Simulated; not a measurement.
Records of electronic-structure calculations.

```cif
data_tains3
_symmetry_space_group_name_H-M 'Pm-3m'
_symmetry_Int_Tables_number 221
_cell_length_a 4.8576
_cell_length_b 4.8576
_cell_length_c 4.8576
_cell_angle_alpha 90.000
_cell_angle_beta 90.000
_cell_angle_gamma 90.000
_cell_volume 114.62
loop_
_atom_site_label
_atom_site_type_symbol
_atom_site_symmetry_multiplicity
_atom_site_Wyckoff_symbol
_atom_site_fract_x
_atom_site_fract_y
_atom_site_fract_z
_atom_site_occupancy
In1 In 1 a 0.00000 0.00000 0.00000 1
Ta1 Ta 1 b 0.50000 0.50000 0.50000 1
S1 S 3 c 0.50000 0.50000 0.00000 1
_calc_subject 'TaInS3 (model cell, started as cubic perovskite with Ta in the octahedra): from the cell to its phonons'
_calc_method 'DFT PBE, scalar-relativistic, plane waves, PAW; PAW set soft_1'
_calc_program 'unnamed code'
_calc_settings_of_one_run 'cutoff 420 eV, 8×8×8 k-mesh, 2×2×2 q-mesh, Methfessel-Paxton occupations, smearing width 0.2 eV, PAW set soft 1'
_calc_cost '4 runs, 4.8 min in all on 4 threads of Arm Neoverse V1, shared host (the runs of this entry)'
_calc_notes 'The structure was built from a prototype and need not be the compound’s stable phase. The program’s warnings: vibrations at or below zero. With no gap, or one that is small against the smearing, the frequencies hang on the k mesh and the smearing, most of all near Kohn anomalies. A semilocal functional can close a gap that the real compound would have, so the metallic treatment may be an artefact of the level. Spin-orbit coupling is left out, which can matter for the heavy elements here. The starting cell was built on a prototype and not taken from a measurement, so the phase need not exist. These are harmonic frequencies at zero temperature: anharmonic shifts, linewidths and thermal expansion are left out.'
_calc_space_group_after_relaxation_within_0p01_a 'Pm-3m'
_calc_volume_per_atom '22.9 Å³'
_calc_electronic_character 'no gap on this mesh'
_calc_highest_optical_mode_at_the_zone_centre_no_lo_to_term '302 cm⁻¹'
_calc_lowest_optical_zone_centre_mode '-43.0 cm⁻¹'
_calc_lowest_mode_on_the_q_mesh_acoustic_modes_at_gamma_apart '-101 cm⁻¹'
_calc_highest_frequency_on_the_path_or_at_a_solved_wavevector '477 cm⁻¹'
_calc_imaginary_modes_on_the_2x2x2_q_mesh 'yes'
```

[Logs are printed without paths, hosts, clocks, repeated set-up lines and the standing remarks that a program may print on its own settings, such as how far it seeks lower states.]

[Hosts, paths, dates, database ids (printed as entryN), source tags and the programs' standing remarks are cut or masked in the printed files.]
